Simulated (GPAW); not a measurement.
Computed results, one entry a study.

**Ballistic transport through disilanedithiol between two Pt chains, cheap and dear**

The cell holds 22 atoms: 14 Pt, 2 S, 4 H and 2 Si. Cell: a = 12.192 Å, b = 10.533 Å, c = 40.579 Å, α = 90.0°, β = 90.0°, γ = 90.0°. Regions: left lead, 7 atoms (7 Pt); channel, 8 atoms (2 S, 4 H and 2 Si); right lead, 7 atoms (7 Pt). Vacuum lies along a and b. The structure is stacked along c, and the current runs across the ab planes.

| Quantity | Value |
| --- | --- |
| method | GPAW LCAO, PAW setups; Landauer transmission from Green's functions with principal layers (ASE), zero bias (and 1 further level or step) |
| program | GPAW 26.7.0 |
| settings of one run | DZP basis, PBE, grid spacing 0.2 Å, smearing width 0.1 eV, energies (-2, 2, 0.05) eV, broadening 0.0001 eV, 1×1×2 SCF mesh, 10 k-points along the leads, period 12 Å, temperature 500 K, bias (0.1, 0.2, 0.5, 1, 1.5, 2) V |
| cost | 6 runs, 29 min in all on 1 thread of Intel Xeon Platinum 8375C at 2.90GHz (Ice Lake), shared host (the runs of this entry) |
| notes | A change of numerical settings alone (smearing 0.01) gives 0.530 G₀, so the conductance is not converged in them and the ranking of the bases holds for these settings only. The geometry was built from estimated bond lengths and not relaxed, so the numbers describe this model structure. The run had no spin polarisation, so a magnetic state, which chains and small molecules with open shells often have, wasn’t tested. Spin-orbit coupling is left out, which matters for the heavy atoms here. Semilocal functionals put molecular levels too near the Fermi level, so such conductances usually come out too high, and chain electrodes have a sharper density of states than real ones. The currents use the zero-bias T(E) throughout, which holds only while the bias is small against the distance to the nearest feature. |
| conductance | 0.456 G₀ |
| transmission at the Fermi level, mean of the spins | 0.457 |

In the dzp basis the junction conducts 0.456 G₀ at 500 K, with T = 0.457 a spin at the Fermi level; the sz basis reaches that conductance within 10 %. At the Fermi level two eigenchannels carry the current (0.44 and 0.012).

[Hosts, paths, dates, database ids (printed as entryN), source tags and the programs' standing remarks are cut or masked in the printed files.]
